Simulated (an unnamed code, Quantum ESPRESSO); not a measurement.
# KZnI3 (Pm-3m): zone-centre phonons, part 2 of 3

Wanted: the vibrations of KZnI3 (Pm-3m) at Γ, by two programs.

Quantum ESPRESSO 8.0 development, patched; DFT LDA, scalar-relativistic, plane waves, PseudoDojo norm-conserving pseudopotentials.

So far. Step 2 (A first look): No gap opens on this mesh, so smearing is kept; the start stands at -2.1 GPa. Step 4 (Self-consistent run for the response): The cell stands at -0.0060 GPa, close enough for phonons. The relaxed cell has a = 5.533 Å (conventional setting).

The structure was built from a prototype and need not be the compound's stable phase.

## Step 5: Linear response at Γ

At q = 0 one unit cell holds all displacements; symmetry groups them into irreducible representations that are solved one by one. With smeared occupations no response to a homogeneous field can be asked.

ph.in reads:

```
phonons
&INPUTPH
  prefix       = 'x'
  outdir       = './tmp'
  fildyn       = 'g.dyn'
  tr2_ph       = 1.0d-18
  alpha_mix(1) = 0.4
  nmix_ph      = 8
/
0.000000000000 0.000000000000 0.000000000000
```

Run with:

```bash
$ OMP_NUM_THREADS=1 mpirun -n 4 ph.x -nk 4 -in ph.in > ph.out
```

Log:

```text
[banners, grids, parts of the stress and lines that vanish by symmetry left out]
[banner, memory and clock lines left out]
Program PHONON v.8.0dev

     Dynamical matrices for q-points given in input
     (   1q-points):
       N         xq(1)         xq(2)         xq(3)
       1   0.000000000   0.000000000   0.000000000

     ./tmp/x.save/

     IMPORTANT: XC functional enforced from input :
     Exchange-correlation= PW
                           (   1   4   0   0   0   0   0)
     Any further DFT definition will be discarded
     Please, verify this is what you really want

     ./tmp/x.save/Zn.upf is read, which differs from the file in pseudo_dir

     In this copy of Zn.upf noise was removed from the local potential

     G-vector sticks info

     Reading collected, re-writing distributed wavefunctions in ./tmp/

     Number and degeneracy of irreps per q-point
       N         xq(1)         xq(2)         xq(3)   N irreps
       1   0.000000000   0.000000000   0.000000000       5
        3   3   3   3   3

     Calculation of q =    0.0000000   0.0000000   0.0000000

     phonons

     bravais-lattice index     =            0
     lattice parameter (alat)  =      10.4559  a.u.
     unit-cell volume          =    1143.0861 (a.u.)^3
     number of atoms/cell      =            5
     number of atomic types    =            3
     kinetic-energy cut-off    =      84.0000  Ry
     charge density cut-off    =     336.0000  Ry
     convergence threshold     =      1.0E-18
     beta                      =       0.4000
     number of iterations used =            8
     Exchange-correlation= PW
                           (   1   4   0   0   0   0   0)

     celldm(1)=   10.45586  celldm(2)=    0.00000  celldm(3)=    0.00000
     celldm(4)=    0.00000  celldm(5)=    0.00000  celldm(6)=    0.00000

     crystal axes: (cart. coord. in units of alat)
               a(1) = (  1.0000  0.0000  0.0000 )
               a(2) = (  0.0000  1.0000  0.0000 )
               a(3) = (  0.0000  0.0000  1.0000 )

     reciprocal axes: (cart. coord. in units 2 pi/alat)
               b(1) = (  1.0000  0.0000  0.0000 )
               b(2) = (  0.0000  1.0000  0.0000 )
               b(3) = (  0.0000  0.0000  1.0000 )

     Atoms inside the unit cell:

     Cartesian axes

     site n.  atom      mass           positions (alat units)
        1  K      39.0983   tau(    1) = (    0.00000    0.00000    0.00000  )
        2  Zn     65.3800   tau(    2) = (    0.50000    0.50000    0.50000  )
        3  I     126.9045   tau(    3) = (    0.50000    0.50000    0.00000  )
        4  I     126.9045   tau(    4) = (    0.50000    0.00000    0.50000  )
        5  I     126.9045   tau(    5) = (    0.00000    0.50000    0.50000  )

     Computing dynamical matrix for
                    q = (   0.0000000   0.0000000   0.0000000 )

     49 Sym.Ops. (with q -> -q+G )

     G cutoff =  930.4624  ( 119009 G-vectors)     FFT grid: ( 64, 64, 64)

     number of k points=    20  Marzari-Vanderbilt smearing, width (Ry)=  0.0200
                       cart. coord. in units 2pi/alat
        k(    1) = (   0.0000000   0.0000000   0.0000000), wk =   0.0092593
        k(    2) = (   0.0000000   0.0000000   0.1666667), wk =   0.0555556
        k(    3) = (   0.0000000   0.0000000   0.3333333), wk =   0.0555556
        [... further k-points left out ...]

     PseudoPot. # 1 for K  read from file:
     ./pseudo/K.upf
     Pseudo is Norm-conserving + core correction, Zval =  9.0
     Using radial grid of 2170 points,  6 beta functions with:
                l(1) =   0
                l(2) =   0
                l(3) =   1
                l(4) =   1
                l(5) =   2
                l(6) =   2

     PseudoPot. # 2 for Zn read from file:
     ./pseudo/Zn.upf
     Pseudo is Norm-conserving + core correction, Zval = 20.0
     Using radial grid of 1296 points,  6 beta functions with:
                l(1) =   0
                l(2) =   0
                l(3) =   1
                l(4) =   1
                l(5) =   2
                l(6) =   2

     PseudoPot. # 3 for I  read from file:
     ./pseudo/I.upf
     Pseudo is Norm-conserving + core correction, Zval =  7.0
     Using radial grid of 1182 points,  6 beta functions with:
                l(1) =   0
                l(2) =   0
                l(3) =   1
                l(4) =   1
                l(5) =   2
                l(6) =   2

     Mode symmetry, O_h (m-3m)  point group:

     Atomic displacements:
     There are    5 irreducible representations

     Representation     1      3 modes -  To be done

     Representation     2      3 modes -  To be done

     Representation     3      3 modes -  To be done

     Representation     4      3 modes -  To be done

     Representation     5      3 modes -  To be done

     Alpha used in Ewald sum =   2.8000

     Representation #   1 modes #   1   2   3

     Self-consistent Calculation

     The passes end when |ddv_scf|^2 is under  2.1E-20 (on this mesh; tr2_ph alone asks  1.0E-18)
      iter #   1   av.it.:   7.5
      thresh= 1.000E-02 alpha_mix =  0.400 |ddv_scf|^2 =  3.534E-08
      iter #   2   av.it.:  19.6
      thresh= 1.880E-05 alpha_mix =  0.400 |ddv_scf|^2 =  1.154E-09
      iter #   3   av.it.:  19.7
      thresh= 3.397E-06 alpha_mix =  0.400 |ddv_scf|^2 =  5.728E-11
      iter #   4   av.it.:  20.1
      thresh= 7.568E-07 alpha_mix =  0.400 |ddv_scf|^2 =  5.922E-12
      iter #   5   av.it.:  21.0
      thresh= 2.434E-07 alpha_mix =  0.400 |ddv_scf|^2 =  5.038E-14
      iter #   6   av.it.:  21.3
      thresh= 2.245E-08 alpha_mix =  0.400 |ddv_scf|^2 =  4.296E-15
      iter #   7   av.it.:  20.7
      thresh= 6.555E-09 alpha_mix =  0.400 |ddv_scf|^2 =  2.147E-16
      iter #   8   av.it.:  21.1
      thresh= 1.465E-09 alpha_mix =  0.400 |ddv_scf|^2 =  1.447E-17
      iter #   9   av.it.:  21.3
      thresh= 3.804E-10 alpha_mix =  0.400 |ddv_scf|^2 =  8.332E-19
      iter #  10   av.it.:  21.1
      thresh= 9.128E-11 alpha_mix =  0.400 |ddv_scf|^2 =  5.637E-21

     End of self-consistent calculation

     Convergence has been achieved

     Representation #   2 modes #   4   5   6

     Self-consistent Calculation

     The passes end when |ddv_scf|^2 is under  2.1E-20 (on this mesh; tr2_ph alone asks  1.0E-18)
      iter #   1   av.it.:  10.9
      thresh= 1.000E-02 alpha_mix =  0.400 |ddv_scf|^2 =  2.228E-06
      iter #   2   av.it.:  18.1
      thresh= 1.493E-04 alpha_mix =  0.400 |ddv_scf|^2 =  1.369E-07
      iter #   3   av.it.:  18.3
      thresh= 3.701E-05 alpha_mix =  0.400 |ddv_scf|^2 =  8.840E-09
      iter #   4   av.it.:  19.0
      thresh= 9.402E-06 alpha_mix =  0.400 |ddv_scf|^2 =  3.093E-10
[...]
End of self-consistent calculation

     Convergence has been achieved

     Representation #   3 modes #   7   8   9

     Self-consistent Calculation

     The passes end when |ddv_scf|^2 is under  2.1E-20 (on this mesh; tr2_ph alone asks  1.0E-18)
[...]
End of self-consistent calculation

     Convergence has been achieved

     Representation #   4 modes #  10  11  12

     Self-consistent Calculation

     The passes end when |ddv_scf|^2 is under  2.1E-20 (on this mesh; tr2_ph alone asks  1.0E-18)
[...]
End of self-consistent calculation

     Convergence has been achieved

     Representation #   5 modes #  13  14  15

     Self-consistent Calculation

     The passes end when |ddv_scf|^2 is under  2.1E-20 (on this mesh; tr2_ph alone asks  1.0E-18)
[...]
iter #   3   av.it.:  18.6
      thresh= 2.698E-06 alpha_mix =  0.400 |ddv_scf|^2 =  2.411E-11
      iter #   4   av.it.:  19.2
      thresh= 4.911E-07 alpha_mix =  0.400 |ddv_scf|^2 =  5.847E-14
      iter #   5   av.it.:  19.1
      thresh= 2.418E-08 alpha_mix =  0.400 |ddv_scf|^2 =  1.233E-14
      iter #   6   av.it.:  19.6
      thresh= 1.111E-08 alpha_mix =  0.400 |ddv_scf|^2 =  8.878E-17
      iter #   7   av.it.:  18.9
      thresh= 9.422E-10 alpha_mix =  0.400 |ddv_scf|^2 =  4.057E-19
      iter #   8   av.it.:  18.9
      thresh= 6.369E-11 alpha_mix =  0.400 |ddv_scf|^2 =  4.945E-20
      iter #   9   av.it.:  19.8
      thresh= 2.224E-11 alpha_mix =  0.400 |ddv_scf|^2 =  2.302E-22

     End of self-consistent calculation

     Convergence has been achieved

     Number of q in the star =    1
     List of q in the star:
          1   0.000000000   0.000000000   0.000000000

     Diagonalizing the dynamical matrix

     q = (    0.000000000   0.000000000   0.000000000 )

 **************************************************************************
     freq (    1) =      -0.911101 [THz] =     -30.391059 [cm-1]
     freq (    2) =      -0.911101 [THz] =     -30.391059 [cm-1]
     freq (    3) =      -0.911101 [THz] =     -30.391059 [cm-1]
     freq (    4) =      -0.047892 [THz] =      -1.597494 [cm-1]
     freq (    5) =      -0.047892 [THz] =      -1.597494 [cm-1]
     freq (    6) =      -0.047892 [THz] =      -1.597494 [cm-1]
     freq (    7) =       0.545574 [THz] =      18.198374 [cm-1]
     freq (    8) =       0.545574 [THz] =      18.198374 [cm-1]
     freq (    9) =       0.545574 [THz] =      18.198374 [cm-1]
     freq (   10) =       0.715033 [THz] =      23.850928 [cm-1]
     freq (   11) =       0.715033 [THz] =      23.850928 [cm-1]
     freq (   12) =       0.715033 [THz] =      23.850928 [cm-1]
     freq (   13) =       3.292414 [THz] =     109.823100 [cm-1]
     freq (   14) =       3.292414 [THz] =     109.823100 [cm-1]
     freq (   15) =       3.292414 [THz] =     109.823100 [cm-1]
 **************************************************************************

     Mode symmetry, O_h (m-3m)  point group:

     freq (   1-   3) =        -30.4  [cm-1]   --> T_1u G_15  G_4- I
     freq (   4-   6) =         -1.6  [cm-1]   --> T_1u G_15  G_4- I
     freq (   7-   9) =         18.2  [cm-1]   --> T_1u G_15  G_4- I
     freq (  10-  12) =         23.9  [cm-1]   --> T_2u G_25  G_5-
     freq (  13-  15) =        109.8  [cm-1]   --> T_1u G_15  G_4- I
```

Numbers from this step:

```yaml
largest_acoustic_frequency_at_the_zone_centre_before_the_sum_rule: -1.6 cm⁻¹
highest_optical_zone_centre_mode_no_lo_to_term: 109.8 cm⁻¹
lowest_optical_zone_centre_mode: -30.39 cm⁻¹
```

The acoustic modes at Γ come out as far as 1.6 cm⁻¹ from zero, where they should vanish, a small numerical error. The lowest optical mode is imaginary, 30i cm⁻¹, an instability at this level and on this k mesh.

## Step 6: Modes with the sum rule

A rigid shift of the crystal must cost nothing, but grids and finite bases break this; the acoustic sum rule is imposed before the matrix is diagonalised again.

dynmat.in reads:

```
&INPUT
  fildyn = 'g.dyn'
  asr    = 'simple'
  fileig = 'dynmat.eig'
/
```

Run with:

```bash
$ dynmat.x -in dynmat.in > dynmat.out
```

Log:

```text
[banner, memory and clock lines left out]
Program DYNMAT v.8.0dev

     Reading Dynamical Matrix from file g.dyn
     ...Force constants read
     ...epsilon and Z* not read (not found on file)
     A direction for q was not specified:TO-LO splitting will be absent

     Polarizability (A^3 units)
     multiply by 1.000000 for Clausius-Mossotti correction (not under assume_isolated = 'mt')
         0.000000    0.000000    0.000000
         0.000000    0.000000    0.000000
         0.000000    0.000000    0.000000

     IR activities are in (D/A)^2/amu units

# mode   [cm-1]    [THz]      IR
    1    -30.20   -0.9055    0.0000
    2    -30.20   -0.9055    0.0000
    3    -30.20   -0.9055    0.0000
    4     -0.00   -0.0000    0.0000
    5     -0.00   -0.0000    0.0000
    6      0.00    0.0000    0.0000
    7     18.25    0.5470    0.0000
    8     18.25    0.5470    0.0000
    9     18.25    0.5470    0.0000
   10     23.85    0.7149    0.0000
   11     23.85    0.7149    0.0000
   12     23.85    0.7149    0.0000
   13    109.84    3.2929    0.0000
   14    109.84    3.2929    0.0000
   15    109.84    3.2929    0.0000

[end of the log left out, with the tail of the file of modes that dynmat.x writes under the same name]
```

This step gave:

```
lowest optical zone-centre mode : -30.2 cm⁻¹
```

Unit eigenvectors of the mass-weighted matrix after the sum rule; no LO-TO term. Modes at Γ, with each element's share of the kinetic energy (negative means imaginary):

```csv
mode,frequency (cm⁻¹),K %,Zn %,I %
1,-30.2,6,57,37
2,-30.2,6,57,37
3,-30.2,6,57,37
4,0.0,8,13,78
5,0.0,8,13,78
6,0.0,8,13,78
7,18.2,86,10,4
8,18.2,86,10,4
9,18.2,86,10,4
10,23.8,0,0,100
11,23.8,0,0,100
12,23.8,0,0,100
13,109.8,0,20,80
14,109.8,0,20,80
15,109.8,0,20,80
```

Displacements in mode 1 (-30.2 cm⁻¹), the largest set to 1:
```
K1   0.41  0.26  0.01
Zn2  1.00  0.62  0.01
I3  -0.39 -0.25  0.00
I4  -0.39  0.09 -0.01
I5   0.15 -0.25 -0.01
```

Displacements in mode 9 (18.2 cm⁻¹), the largest set to 1:
```
K1   0.00  0.07  1.00
Zn2  0.00 -0.02 -0.26
I3   0.00  0.00 -0.12
I4   0.00 -0.01 -0.03
I5   0.00  0.00 -0.03
```

The rule moves no optical mode by more than 0.2 cm⁻¹.

## Step 7: Sum rules set otherwise (asr crystal)

The rule can be imposed in more than one way; the choices should agree where the raw error is small.

dynmat.in reads:

```
&INPUT
  fildyn = 'g.dyn'
  asr    = 'crystal'
  fileig = 'dynmat.eig'
/
```

Run with:

```bash
$ dynmat.x -in dynmat.in > dynmat.out
```

Log:

```text
[banner, memory and clock lines left out]
Program DYNMAT v.8.0dev

     Reading Dynamical Matrix from file g.dyn
     ...Force constants read
     ...epsilon and Z* not read (not found on file)
     Acoustic Sum Rule: || Z*(ASR) - Z*(orig)|| =    0.000000E+00
     Acoustic Sum Rule: ||dyn(ASR) - dyn(orig)||=    1.019148E-04
     A direction for q was not specified:TO-LO splitting will be absent

     Polarizability (A^3 units)
     multiply by 1.000000 for Clausius-Mossotti correction (not under assume_isolated = 'mt')
         0.000000    0.000000    0.000000
         0.000000    0.000000    0.000000
         0.000000    0.000000    0.000000

     IR activities are in (D/A)^2/amu units

# mode   [cm-1]    [THz]      IR
    1    -30.34   -0.9095    0.0000
    2    -30.34   -0.9095    0.0000
    3    -30.34   -0.9095    0.0000
    4     -0.00   -0.0000    0.0000
    5     -0.00   -0.0000    0.0000
    6      0.00    0.0000    0.0000
    7     18.14    0.5439    0.0000
    8     18.14    0.5439    0.0000
    9     18.14    0.5439    0.0000
   10     23.85    0.7150    0.0000
   11     23.85    0.7150    0.0000
   12     23.85    0.7150    0.0000
   13    109.83    3.2925    0.0000
   14    109.83    3.2925    0.0000
   15    109.83    3.2925    0.0000

[end of the log left out, with the tail of the file of modes that dynmat.x writes under the same name]
```

Read from the output:

```yaml
lowest_optical_zone_centre_mode: -30.34 cm⁻¹
```

Zone-centre frequencies as printed; negative means imaginary. Modes:

```csv
mode,frequency (cm⁻¹)
1,-30.34
2,-30.34
3,-30.34
4,0
5,0
6,0
7,18.14
8,18.14
9,18.14
10,23.85
11,23.85
12,23.85
13,109.8
14,109.8
15,109.8
```

Against the first rule no mode moves by more than 0.2 cm⁻¹.

## Step 8: Sum rules set otherwise: a sum rule for molecules or wires on a crystal

This rule also removes rotations, which suits molecules and not a crystal; it is tried to see the harm.

dynmat.in reads:

```
&INPUT
  fildyn = 'g.dyn'
  asr    = 'zero-dim'
  fileig = 'dynmat.eig'
/
```

Run with:

```bash
$ dynmat.x -in dynmat.in > dynmat.out
```

Log:

```text
[banner, memory and clock lines left out]
Program DYNMAT v.8.0dev

     Reading Dynamical Matrix from file g.dyn
     ...Force constants read
     ...epsilon and Z* not read (not found on file)
     Warning: this looks like a crystal, not a molecule in a box: use asr = 'crystal'
     Acoustic Sum Rule: || Z*(ASR) - Z*(orig)|| =    0.000000E+00
     Acoustic Sum Rule: ||dyn(ASR) - dyn(orig)||=    5.793582E-02
     A direction for q was not specified:TO-LO splitting will be absent

     Polarizability (A^3 units)
     multiply by 1.000000 for Clausius-Mossotti correction (not under assume_isolated = 'mt')
         0.000000    0.000000    0.000000
         0.000000    0.000000    0.000000
         0.000000    0.000000    0.000000

     IR activities are in (D/A)^2/amu units

# mode   [cm-1]    [THz]      IR
    1    -30.34   -0.9095    0.0000
    2    -29.86   -0.8953    0.0000
    3    -29.86   -0.8953    0.0000
    4     -0.00   -0.0000    0.0000
    5     -0.00   -0.0000    0.0000
    6      0.00    0.0000    0.0000
    7      0.00    0.0000    0.0000
    8      0.00    0.0000    0.0000
    9      0.00    0.0000    0.0000
   10     18.14    0.5439    0.0000
   11     24.79    0.7430    0.0000
   12     24.79    0.7430    0.0000
   13    109.83    3.2925    0.0000
   14    114.04    3.4187    0.0000
   15    114.04    3.4187    0.0000

[end of the log left out, with the tail of the file of modes that dynmat.x writes under the same name]
```

The run ended normally, but on settings that are not sound.

The fault: a sum rule for molecules or wires on a crystal; 3 optical modes are projected out to zero frequency, as if they were rotations.

For a crystal the rule has to be 'simple' or 'crystal'.

Zone-centre frequencies as printed; negative means imaginary. Modes:

```csv
mode,frequency (cm⁻¹)
1,-30.34
2,-29.86
3,-29.86
4,0
5,0
6,0
7,0
8,0
9,0
10,18.14
11,24.79
12,24.79
13,109.8
14,114
15,114
```

(Continued in part 3 of 3.)

[Host names and launcher messages were left out of these logs when they were recorded.]

[Logs are printed without paths, hosts, clocks, repeated set-up lines and the standing remarks that a program may print on its own settings, such as how far it seeks lower states.]

[Hosts, paths, dates, database ids (printed as entryN), source tags and the programs' standing remarks are cut or masked in the printed files.]
